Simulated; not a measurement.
# Ba on Pb(111): change of the work function

How does Ba on the fcc site change the work function of Pb(111) as the layer fills?

Main program and level: unnamed code; plane-wave DFT, PBE, built-in PAW, in the first sound run; inputs show where later runs differ.

Most raw output is cut from this account.

**1. The structure**

The cell holds 4 atoms: 4 Pb. Cell: a = 3.500 Å, b = 3.500 Å, c = 26.574 Å, α = 90.0°, β = 90.0°, γ = 60.0°. Vacuum lies along c.

Coordinates:

```cif
data_structure
_symmetry_space_group_name_H-M 'P 1'
_symmetry_Int_Tables_number 1
_cell_length_a 3.5002
_cell_length_b 3.5002
_cell_length_c 26.5737
_cell_angle_alpha 90.000
_cell_angle_beta 90.000
_cell_angle_gamma 60.000
_cell_volume 281.94
loop_
_atom_site_label
_atom_site_type_symbol
_atom_site_fract_x
_atom_site_fract_y
_atom_site_fract_z
_atom_site_occupancy
Pb1 Pb 0.00000 0.00000 0.33868 1
Pb2 Pb 0.33333 0.33333 0.44623 1
Pb3 Pb 0.66667 0.66667 0.55377 1
Pb4 Pb 0.00000 0.00000 0.66132 1
```

**2. The clean slab**

The bare slab comes first, as the zero from which every change is counted. The two lowest layers are held at bulk places and the upper ones relax. The dipole correction removes the false field that a one-sided slab makes across the periodic vacuum, so each face gets a flat vacuum level of its own.

input.yaml reads:

```yaml
crystal:
  lattice:
    - [3.5001785669, 0.0, 0.0]
    - [1.7500892834, 3.0312435567, 0.0]
    - [0.0, 0.0, 26.5736514975]
  atoms:
    - { symbol: Pb, position: [0.0, 0.0, 0.3386813438] }
    - { symbol: Pb, position: [0.3333333333, 0.3333333333, 0.4462271146] }
    - { symbol: Pb, position: [0.6666666667, 0.6666666667, 0.5537728854] }
    - { symbol: Pb, position: [0.0, 0.0, 0.6613186562] }
kpoints:
  mp_grid: { grid: [10, 10, 1] }
hamiltonian:
  xc: pbe
scf:
  occupations: { method: fermi_dirac, width: 0.1 }
  convergence: { dr2_threshold: 1.0e-08 }
efield:
  axis: 3
  dipole_correction: true
  ramp_position: 0.97
  ramp_width: 0.06
relax:
  f_tol: 0.02
  max_steps: 60
  constraints: [{ sites: [0, 1] }]
output:
  write_potential: true
  write_density: true
  volumetric_format: npy
```

Launch:

```sh
$ dft run input.yaml --threads 4 --pin off --max-ram 12288MiB --backend cpu --events-out ev --progress --plain --runs-dir out
```

Run time: 13 s. Hardware: 4 threads of Intel Xeon Platinum 8124M at 3.00GHz (Skylake/Cascade Lake), shared host; peak memory 0.66 GiB; 39 s of CPU time.

Relaxation path:

| step | energy less that of the first step (eV) | largest force component (eV/Å) |
| --- | --- | --- |
| 1 | 0.0000 | 0.2121 |
| 2 | -0.0124 | 0.0483 |
| 3 | -0.0130 | 0.0023 |

The run keeps the 6 symmetry operations that it works with, so distortions that break them were not tested.

The atoms that moved most (Å):

| atom | dx | dy | dz | length |
| --- | --- | --- | --- | --- |
| Pb3 | 0.000 | 0.000 | 0.152 | 0.152 |
| Pb4 | 0.000 | 0.000 | 0.109 | 0.109 |

Final coordinates:

```xyz
4
Lattice="3.5002 0.0000 0.0000 1.7501 3.0312 0.0000 0.0000 0.0000 26.5737" Properties=species:S:1:pos:R:3
Pb    0.0000    0.0000    9.0000
Pb    1.7501    1.0104   11.8579
Pb    3.5002    2.0208   14.8673
Pb    0.0000    0.0000   17.6822
```

This step gave:

```yaml
energy_at_zero_smearing: -47625.3114 eV
work_function_upper_face: 3.748 eV
dipole_along_the_normal: -3.20e-4 e·Å
```

Running mean over 2.858 Å of the planar mean; the ramp of the sawtooth is left out. Table of electron's electrostatic potential energy less the Fermi level by z:

| z (Å) | electron's electrostatic potential energy less the Fermi level (eV) |
| --- | --- |
| 3.5 | 3.74 |
| 4.0 | 3.74 |
| 4.5 | 3.74 |
| 5.0 | 3.73 |
| 5.5 | 3.70 |
| 6.0 | 3.59 |
| 6.5 | 3.24 |
| 7.0 | 1.92 |
| 7.5 | -0.569 |
| 8.0 | -3.19 |
| 8.5 | -4.90 |
| 9.0 | -5.37 |
| 9.5 | -5.45 |
| 10.0 | -5.47 |
| 10.5 | -5.49 |
| 11.0 | -5.49 |
| 11.5 | -5.48 |
| 12.0 | -5.42 |
| 12.5 | -5.17 |
| 13.0 | -4.76 |
| 13.5 | -4.71 |
| 14.0 | -4.95 |
| 14.5 | -5.36 |
| 15.0 | -5.49 |
| 15.5 | -5.61 |
| 16.0 | -5.71 |
| 16.5 | -5.71 |
| 17.0 | -5.60 |
| 17.5 | -5.45 |
| 18.0 | -5.16 |
| 18.5 | -3.98 |
| 19.0 | -1.54 |
| 19.5 | 1.10 |
| 20.0 | 2.93 |
| 20.5 | 3.51 |
| 21.0 | 3.68 |
| 21.5 | 3.73 |
| 22.0 | 3.74 |
| 22.5 | 3.75 |
| 23.0 | 3.75 |

The relaxation took 3 steps and lowered the energy by 0.013 eV; the largest force on the free atoms ends at 0.0023 eV/Å.

The work function of the upper face is 3.75 eV.

**3. The covered slab, k-mesh 4×4×1, coverage 0.111 ML**

System of this step: Ba/Pb(111). The cell holds 37 atoms: 36 Pb and 1 Ba. Cell: a = 10.501 Å, b = 10.501 Å, c = 29.889 Å, α = 90.0°, β = 90.0°, γ = 60.0°. Vacuum lies along c.

The clean slab as it ended is repeated in the plane and the adsorbate is set on one face; the cell's size fixes the coverage, and the k-mesh shrinks with it to keep the sampling density about even. Adsorbate and upper layers relax, since the dipole depends on the height.

input.yaml reads:

```yaml
crystal:
  lattice:
    - [10.5005357007, 1.0e-10, 0.0]
    - [5.2502678503, 9.0937306702, 0.0]
    - [0.0, 0.0, 29.8890458464]
  atoms:
    - { symbol: Pb, position: [0.0, 0.0, 0.3011136604] }
    - { symbol: Pb, position: [0.1111111111, 0.1111111111, 0.3967300895] }
    - { symbol: Pb, position: [0.2222222222, 0.2222222222, 0.4974169947] }
    - { symbol: Pb, position: [0.0, 0.0, 0.5915932024] }
    - { symbol: Pb, position: [0.0, 0.3333333333, 0.3011136604] }
    - { symbol: Pb, position: [0.1111111111, 0.4444444444, 0.3967300895] }
    - { symbol: Pb, position: [0.2222222222, 0.5555555556, 0.4974169947] }
    - { symbol: Pb, position: [0.0, 0.3333333333, 0.5915932024] }
    - { symbol: Pb, position: [0.0, 0.6666666667, 0.3011136604] }
    - { symbol: Pb, position: [0.1111111111, 0.7777777778, 0.3967300895] }
    - { symbol: Pb, position: [0.2222222222, 0.8888888889, 0.4974169947] }
    - { symbol: Pb, position: [0.0, 0.6666666667, 0.5915932024] }
    - { symbol: Pb, position: [0.3333333333, 0.0, 0.3011136604] }
    - { symbol: Pb, position: [0.4444444444, 0.1111111111, 0.3967300895] }
    - { symbol: Pb, position: [0.5555555556, 0.2222222222, 0.4974169947] }
    - { symbol: Pb, position: [0.3333333333, 0.0, 0.5915932024] }
    - { symbol: Pb, position: [0.3333333333, 0.3333333333, 0.3011136604] }
    - { symbol: Pb, position: [0.4444444444, 0.4444444444, 0.3967300895] }
    - { symbol: Pb, position: [0.5555555556, 0.5555555556, 0.4974169947] }
    - { symbol: Pb, position: [0.3333333333, 0.3333333333, 0.5915932024] }
    - { symbol: Pb, position: [0.3333333333, 0.6666666667, 0.3011136604] }
    - { symbol: Pb, position: [0.4444444444, 0.7777777778, 0.3967300895] }
    - { symbol: Pb, position: [0.5555555556, 0.8888888889, 0.4974169947] }
    - { symbol: Pb, position: [0.3333333333, 0.6666666667, 0.5915932024] }
    - { symbol: Pb, position: [0.6666666667, 0.0, 0.3011136604] }
    - { symbol: Pb, position: [0.7777777778, 0.1111111111, 0.3967300895] }
    - { symbol: Pb, position: [0.8888888889, 0.2222222222, 0.4974169947] }
    - { symbol: Pb, position: [0.6666666667, 0.0, 0.5915932024] }
    - { symbol: Pb, position: [0.6666666667, 0.3333333333, 0.3011136604] }
    - { symbol: Pb, position: [0.7777777778, 0.4444444444, 0.3967300895] }
    - { symbol: Pb, position: [0.8888888889, 0.5555555556, 0.4974169947] }
    - { symbol: Pb, position: [0.6666666667, 0.3333333333, 0.5915932024] }
    - { symbol: Pb, position: [0.6666666667, 0.6666666667, 0.3011136604] }
    - { symbol: Pb, position: [0.7777777778, 0.7777777778, 0.3967300895] }
    - { symbol: Pb, position: [0.8888888889, 0.8888888889, 0.4974169947] }
    - { symbol: Pb, position: [0.6666666667, 0.6666666667, 0.5915932024] }
    - { symbol: Ba, position: [0.1111111111, 0.1111111111, 0.6988863396] }
kpoints:
  mp_grid: { grid: [4, 4, 1] }
hamiltonian:
  xc: pbe
scf:
  occupations: { method: fermi_dirac, width: 0.1 }
  convergence: { dr2_threshold: 1.0e-08 }
efield:
  axis: 3
  dipole_correction: true
  ramp_position: 0.97
  ramp_width: 0.06
relax:
  f_tol: 0.02
  max_steps: 60
  constraints:
    - { sites: [0, 1, 4, 5, 8, 9, 12, 13, 16, 17, 20, 21, 24, 25, 28, 29, 32, 33] }
output:
  bader: true
  write_potential: true
  write_density: true
  volumetric_format: npy
```

Run time: 11 min. Hardware: 4 threads; peak memory 8.4 GiB.

Relaxation path:

| step | energy less that of the first step (eV) | largest force component (eV/Å) |
| --- | --- | --- |
| 1 | 0.0000 | 0.8769 |
| 2 | -0.1614 | 0.7535 |
| 3 | -0.2788 | 0.2899 |
| 4 | -0.3220 | 0.0776 |
| 5 | -0.3313 | 0.0303 |
| 6 | -0.3322 | 0.0097 |

Forces are held to the 6 operations that the run works with; a distortion that breaks them can't arise in this run.

The atoms that moved most (Å):

| atom | dx | dy | dz | length |
| --- | --- | --- | --- | --- |
| Ba37 | 0.000 | 0.000 | -0.663 | 0.663 |
| Pb8 | 0.000 | 0.112 | -0.103 | 0.152 |
| Pb4 | -0.097 | -0.056 | -0.103 | 0.152 |
| Pb16 | 0.097 | -0.056 | -0.103 | 0.152 |
| Pb20 | -0.002 | -0.001 | 0.083 | 0.083 |
| Pb24 | 0.000 | 0.002 | 0.083 | 0.083 |
| Pb32 | 0.002 | -0.001 | 0.083 | 0.083 |
| Pb36 | -0.007 | -0.004 | 0.053 | 0.054 |

The relaxed structure:

```xyz
37
Lattice="10.5005 0.0000 0.0000 5.2503 9.0937 0.0000 0.0000 0.0000 29.8890" Properties=species:S:1:pos:R:3
Pb    0.0000    0.0000    9.0000
Pb    1.7501    1.0104   11.8579
Pb    3.5228    2.0339   14.8495
Pb   -0.0968   -0.0559   17.5795
Pb    1.7501    3.0312    9.0000
Pb    3.5002    4.0417   11.8579
Pb    5.2503    5.0521   14.9166
Pb    1.7501    3.1430   17.5795
Pb    3.5002    6.0625    9.0000
Pb    5.2503    7.0729   11.8579
Pb    7.0004    8.0572   14.8495
Pb    3.5069    6.0586   17.7355
Pb    3.5002    0.0000    9.0000
Pb    5.2503    1.0104   11.8579
Pb    7.0004    2.0208   14.9166
Pb    3.5970   -0.0559   17.5795
Pb    5.2503    3.0312    9.0000
Pb    7.0004    4.0417   11.8579
Pb    8.7504    5.0521   14.9166
Pb    5.2483    3.0301   17.7654
Pb    7.0004    6.0625    9.0000
Pb    8.7504    7.0729   11.8579
Pb   10.5201    8.0720   14.8654
Pb    7.0004    6.0647   17.7654
Pb    7.0004    0.0000    9.0000
Pb    8.7504    1.0104   11.8579
Pb   10.4779    2.0339   14.8495
Pb    7.0004    0.0078   17.7355
Pb    8.7504    3.0312    9.0000
Pb   10.5005    4.0417   11.8579
Pb   12.2506    5.0747   14.8654
Pb    8.7524    3.0301   17.7654
Pb   10.5005    6.0625    9.0000
Pb   12.2506    7.0729   11.8579
Pb   13.9812    8.0720   14.8654
Pb   10.4938    6.0586   17.7355
Ba    1.7501    1.0104   20.2257
```

Numbers from this step:

```
energy at zero smearing        : -434577.4713 eV
work function, upper face      : 2.076 eV
work function, lower face      : 3.679 eV
dipole along the normal        : 0.8461 e·Å
step between the vacuum levels : -1.603 eV
```

Running mean over 2.858 Å of the planar mean; the ramp of the sawtooth is left out. The electron's electrostatic potential energy less the Fermi level by z:

| z (Å) | electron's electrostatic potential energy less the Fermi level (eV) |
| --- | --- |
| 4 | 3.68 |
| 5 | 3.67 |
| 6 | 3.53 |
| 7 | 1.88 |
| 8 | -3.21 |
| 9 | -5.38 |
| 10 | -5.49 |
| 11 | -5.52 |
| 12 | -5.46 |
| 13 | -4.77 |
| 14 | -4.97 |
| 15 | -5.55 |
| 16 | -5.74 |
| 17 | -5.59 |
| 18 | -5.35 |
| 19 | -2.68 |
| 20 | 0.927 |
| 21 | 1.34 |
| 22 | 1.75 |
| 23 | 2.02 |
| 24 | 2.06 |
| 25 | 2.07 |
| 26 | 2.08 |

The relaxation took 6 steps and lowered the energy by 0.33 eV; the largest force on the free atoms ends at 0.0097 eV/Å.

The covered face has 2.08 eV, -1.67 eV against the clean one; the bare back face has moved by -0.06 eV, a measure of how thin the slab is.

**4. The covered slab, k-mesh 5×5×1, coverage 0.25 ML**

System of this step: Ba/Pb(111). The cell holds 17 atoms: 16 Pb and 1 Ba. Its edges and angles: a = 7.000 Å, b = 7.000 Å, c = 29.889 Å, α = 90.0°, β = 90.0°, γ = 60.0°. Vacuum lies along c.

Another coverage, to see how the dipoles act on each other as their distance changes.

input.yaml reads:

```yaml
crystal:
  lattice:
    - [7.0003571338, 1.0e-10, 0.0]
    - [3.5001785668, 6.0624871134, 0.0]
    - [0.0, 0.0, 29.8890458464]
  atoms:
    - { symbol: Pb, position: [0.0, 0.0, 0.3011136604] }
    - { symbol: Pb, position: [0.1666666667, 0.1666666667, 0.3967300895] }
    - { symbol: Pb, position: [0.3333333333, 0.3333333333, 0.4974169947] }
    - { symbol: Pb, position: [0.0, 0.0, 0.5915932024] }
    - { symbol: Pb, position: [0.0, 0.5, 0.3011136604] }
    - { symbol: Pb, position: [0.1666666667, 0.6666666667, 0.3967300895] }
    - { symbol: Pb, position: [0.3333333333, 0.8333333333, 0.4974169947] }
    - { symbol: Pb, position: [0.0, 0.5, 0.5915932024] }
    - { symbol: Pb, position: [0.5, 0.0, 0.3011136604] }
    - { symbol: Pb, position: [0.6666666667, 0.1666666667, 0.3967300895] }
    - { symbol: Pb, position: [0.8333333333, 0.3333333333, 0.4974169947] }
    - { symbol: Pb, position: [0.5, 0.0, 0.5915932024] }
    - { symbol: Pb, position: [0.5, 0.5, 0.3011136604] }
    - { symbol: Pb, position: [0.6666666667, 0.6666666667, 0.3967300895] }
    - { symbol: Pb, position: [0.8333333333, 0.8333333333, 0.4974169947] }
    - { symbol: Pb, position: [0.5, 0.5, 0.5915932024] }
    - { symbol: Ba, position: [0.1666666667, 0.1666666667, 0.6988863396] }
kpoints:
  mp_grid: { grid: [5, 5, 1] }
hamiltonian:
  xc: pbe
scf:
  occupations: { method: fermi_dirac, width: 0.1 }
  convergence: { dr2_threshold: 1.0e-08 }
efield:
  axis: 3
  dipole_correction: true
  ramp_position: 0.97
  ramp_width: 0.06
relax:
  f_tol: 0.02
  max_steps: 60
  constraints: [{ sites: [0, 1, 4, 5, 8, 9, 12, 13] }]
output:
  bader: true
  dos: { projected: true, e_range: [-8, 4] }
  write_potential: true
  write_density: true
  volumetric_format: npy
  elf: true
```

Run time: 2.8 min. Hardware: 4 threads; peak memory 3.8 GiB; 11 min of CPU time.

Step by step:

| step | energy less that of the first step (eV) | largest force component (eV/Å) |
| --- | --- | --- |
| 1 | 0.0000 | 0.6669 |
| 2 | -0.0968 | 0.5443 |
| 3 | -0.1696 | 0.0902 |
| 4 | -0.1848 | 0.0577 |
| 5 | -0.1853 | 0.0479 |
| 6 | -0.1879 | 0.0052 |

The run keeps the 6 symmetry operations that it works with, so distortions that break them were not tested.

The atoms that moved most (Å):

| atom | dx | dy | dz | length |
| --- | --- | --- | --- | --- |
| Ba17 | 0.000 | 0.000 | -0.492 | 0.492 |
| Pb16 | 0.000 | 0.000 | 0.181 | 0.181 |
| Pb4 | -0.047 | -0.027 | -0.074 | 0.092 |
| Pb8 | 0.000 | 0.054 | -0.074 | 0.092 |
| Pb12 | 0.047 | -0.027 | -0.074 | 0.092 |
| Pb15 | 0.000 | 0.000 | -0.044 | 0.044 |
| Pb11 | -0.015 | 0.009 | 0.000 | 0.018 |
| Pb7 | 0.000 | -0.018 | 0.000 | 0.018 |

This step gave:

```
energy at zero smearing        : -196450.6438 eV
work function, upper face      : 2.222 eV
work function, lower face      : 3.688 eV
dipole along the normal        : 0.3437 e·Å
step between the vacuum levels : -1.466 eV
```

Running mean over 2.858 Å of the planar mean; the ramp of the sawtooth is left out. Electron's electrostatic potential energy less the Fermi level against z:

| z (Å) | electron's electrostatic potential energy less the Fermi level (eV) |
| --- | --- |
| 3.5 | 3.69 |
| 4.0 | 3.69 |
| 4.5 | 3.68 |
| 5.0 | 3.67 |
| 5.5 | 3.64 |
| 6.0 | 3.53 |
| 6.5 | 3.17 |
| 7.0 | 1.87 |
| 7.5 | -0.615 |
| 8.0 | -3.23 |
| 8.5 | -4.94 |
| 9.0 | -5.39 |
| 9.5 | -5.48 |
| 10.0 | -5.50 |
| 10.5 | -5.51 |
| 11.0 | -5.51 |
| 11.5 | -5.50 |
| 12.0 | -5.45 |
| 12.5 | -5.22 |
| 13.0 | -4.86 |
| 13.5 | -4.82 |
| 14.0 | -5.06 |
| 14.5 | -5.45 |
| 15.0 | -5.57 |
| 15.5 | -5.70 |
| 16.0 | -5.75 |
| 16.5 | -5.71 |
| 17.0 | -5.56 |
| 17.5 | -5.48 |
| 18.0 | -5.42 |
| 18.5 | -4.82 |
| 19.0 | -3.37 |
| 19.5 | -1.76 |
| 20.0 | -0.717 |
| 20.5 | -0.542 |
| 21.0 | -0.438 |
| 21.5 | 0.0191 |
| 22.0 | 0.749 |
| 22.5 | 1.43 |
| 23.0 | 1.84 |
| 23.5 | 2.02 |
| 24.0 | 2.12 |
| 24.5 | 2.17 |
| 25.0 | 2.20 |
| 25.5 | 2.21 |
| 26.0 | 2.22 |
| 26.5 | 2.22 |

The density of states has structure finer than the step of the table below, so its rows give means over 0.5 eV, whole bins alone (the curve runs from -8 to 1.98 eV). Peaks (eV: height): -7.25: 35.5, -6.83: 62.5, -0.81: 40.2, 0.42: 30.8, 1.08: 29.6, 1.29: 31.1, 1.62: 38.5.

Table of density of states by energy, zero at the Fermi level; means over each step:

| energy (eV) | density of states (states/eV a cell) |
| --- | --- |
| -7.5 | 9.29 |
| -7.0 | 13.5 |
| -6.5 | 0 |
| -6.0 | 0 |
| -5.5 | 0 |
| -5.0 | 0 |
| -4.5 | 0 |
| -4.0 | 0.0564 |
| -3.5 | 3.00 |
| -3.0 | 6.06 |
| -2.5 | 13.1 |
| -2.0 | 13.5 |
| -1.5 | 11.1 |
| -1.0 | 9.52 |
| -0.5 | 8.07 |
| 0.0 | 12.5 |
| 0.5 | 12.3 |
| 1.0 | 14.4 |
| 1.5 | 20.4 |

Projected DOS per atom over height of the atomic layer and energy from the Fermi level. Layers: Pb4 Pb4 Pb4 Pb4 Ba from below.

Values in states/eV, 22 rows by 5 columns, each cell a mean:
```
0.81 0.77 0.72 0.58 0.22
0.88 0.66 0.82 0.73 0.51
0.57 0.43 0.62 0.54 0.48
0.69 0.48 0.46 0.84 0.68
0.72 0.56 0.51 0.73 0.92
0.45 0.35 0.46 0.62 0.27
0.57 0.42 0.24 0.56 0.16
0.72 0.61 0.56 0.71 0.27
0.85 0.75 0.71 0.84 0.11
0.60 0.84 0.87 0.74 0.06
0.48 0.62 0.66 0.64 0.06
0.16 0.27 0.32 0.24 0.05
0.05 0.11 0.14 0.09 0.01
0.00 0.00 0.00 0.00 0.00
0.00 0.00 0.00 0.00 0.00
0.00 0.00 0.00 0.00 0.00
0.00 0.00 0.00 0.00 0.00
0.00 0.00 0.00 0.00 0.00
0.00 0.00 0.00 0.00 0.00
0.64 0.68 0.61 0.55 0.01
0.79 0.66 0.63 0.79 0.02
0.83 0.73 0.68 0.79 0.04
```
Columns: height of the atomic layer (Å) from 9 to 20.4; rows upwards: energy from the Fermi level (eV) from -7.96 to 1.95.

Valence density in the ca plane at fractional y = 0.167, with atoms of Pb and Ba within 0.2 Å of it. It is the smooth field of the valence electrons, not physical close to the nuclei.

Ten steps, logarithmic in the rise over the least value, from '0' (0.0 e/Å³) to '9' (8.9 e/Å³), each cell a mean:
```
12221111234332122333211111110000000000000000
11111111234432223343211000000000000000000000
12222111233332122333211000000000000000000000
34543211122221112222210000000000000000000000
46775321111111111121110000000000000000000000
68997421111111011111100000000000000000000000
68997421111111011111100000000000000000000000
57876321111111111111110000000000000000000000
34554211122221112222110000000000000000000000
22322111233322122333211000000000000000000000
11111111234432223343211000000000000000000000
11221111234432122333211111110000000000000000
23332111223321112232211234432100000000000000
35664311112211111222112355553100000000000000
57986421111111111111112455554210000000000000
68997421111111001111113554455310000000000000
58986421111111011111112455555210000000000000
46765311112211111122112355554200000000000000
23433211123321112222211234432100000000000000
```
Columns run along c (16.0 Å, from fractional 0.37 to 0.91 of the cell), rows up along a (7.0 Å). Atoms in or near the plane, at fractional coordinates: Pb at (0.40, 0.17), Pb at (0.40, 0.67), Ba at (0.68, 0.17).

Electrostatic potential energy in the ca plane at fractional y = 0.167, with atoms of Pb and Ba within 0.2 Å of it. With pseudopotentials it is smooth inside the atoms' cores, unlike the true potential.

Ten even steps from '0' (-37 eV) to '9' (6 eV), each cell a mean:
```
99999999876689998777899988888999999999999999
99999999875678998667899999999999999999999999
98889999987789998778899999999999999999999999
85347899988889999888999999999999999999999999
40002799999999999999999999999999999999999999
10210589999999999999999999999999999999999999
10320589999999999999999999999999999999999999
30001799999999999999999999999999999999999999
74236899998899999888999999999999999999999999
98888999987789998778899999999999999999999999
99999999875678998667899999999999999999999999
99999999876689998767899988888999999999999999
87678999988889999888999875568899999999999999
62014899999999999999998631136889999999999999
20100699999999999999997400004789999999999999
10320589999999999999997300002789999999999999
20100699999999999999997300003789999999999999
61003899999999999999998620025889999999999999
87668999988889999888999865567899999999999999
```
Columns run along c (16.0 Å, from fractional 0.37 to 0.91 of the cell; values clipped at the 3rd and 97th percentile), rows up along a (7.0 Å). Atoms in or near the plane, at fractional coordinates: Pb at (0.40, 0.17), Pb at (0.40, 0.67), Ba at (0.68, 0.17).

ELF in the ca plane at fractional y = 0.167, with atoms of Pb and Ba within 0.2 Å of it. It is the smooth field of the valence electrons, not physical close to the nuclei.

Ten even steps from '0' (0.00) to '9' (0.86), each cell a mean:
```
23332212344433233444442113431001122221000000
22222112344433233444443200000001222211000000
33333212344433233444443210000012222110000000
34444322333332223333333211001112221100000000
43234432222221122233222111111122211000000000
41003432222211111222221111111122111000000000
41003432222211111222221111111122111000000000
43124432222221112222222111111122211000000000
34444322233332223333332211111122221100000000
33333212344433233344443210000012222110000000
22222112344433233444443200000001222211000000
22322212344433233444442112321001122221000000
33443322334333223334431268875200123221100000
44444422233322122333322699998410122321100000
42014432222211111223213884489620112322100000
41003432222111111122214970069720112322100000
42013432222211111222213882389720112322100000
44344432233322112233322699998510122322100000
34444322333332223334431379986210123221100000
```
Columns run along c (16.0 Å, from fractional 0.37 to 0.91 of the cell), rows up along a (7.0 Å). Atoms in or near the plane, at fractional coordinates: Pb at (0.40, 0.17), Pb at (0.40, 0.67), Ba at (0.68, 0.17).

The relaxation took 6 steps and lowered the energy by 0.19 eV; the largest force on the free atoms ends at 0.0052 eV/Å.

By hand: a sheet of dipoles makes a step −p/(ε₀A) in the electron's potential. With e/ε₀ = 180.95 V·Å, p = 0.3437 e·Å and A = 42.44 Å², that is −180.95 × (0.3437) / 42.44 = -1.466 eV, and the two vacuum levels of the run differ by -1.466 eV.

The covered face has 2.22 eV, -1.53 eV against the clean one; the bare back face has moved by -0.05 eV, a measure of how thin the slab is.

[end of part 1 of 2]

[Logs are printed without paths, hosts, clocks, repeated set-up lines and the standing remarks that a program may print on its own settings, such as how far it seeks lower states.]

[Hosts, paths, dates, database ids (printed as entryN), source tags and the programs' standing remarks are cut or masked in the printed files.]

[Maps of the electrostatic potential energy from the program leave out the sawtooth potential of an applied field or a dipole correction, so their vacuum need not be flat; planar profiles and work functions include it.]

[The density of states shown here was stored with 400 of the rows of the run's finer table, so its peaks can read low, often by over a quarter, or be missed, and its means over a window can be off by a tenth or more.]
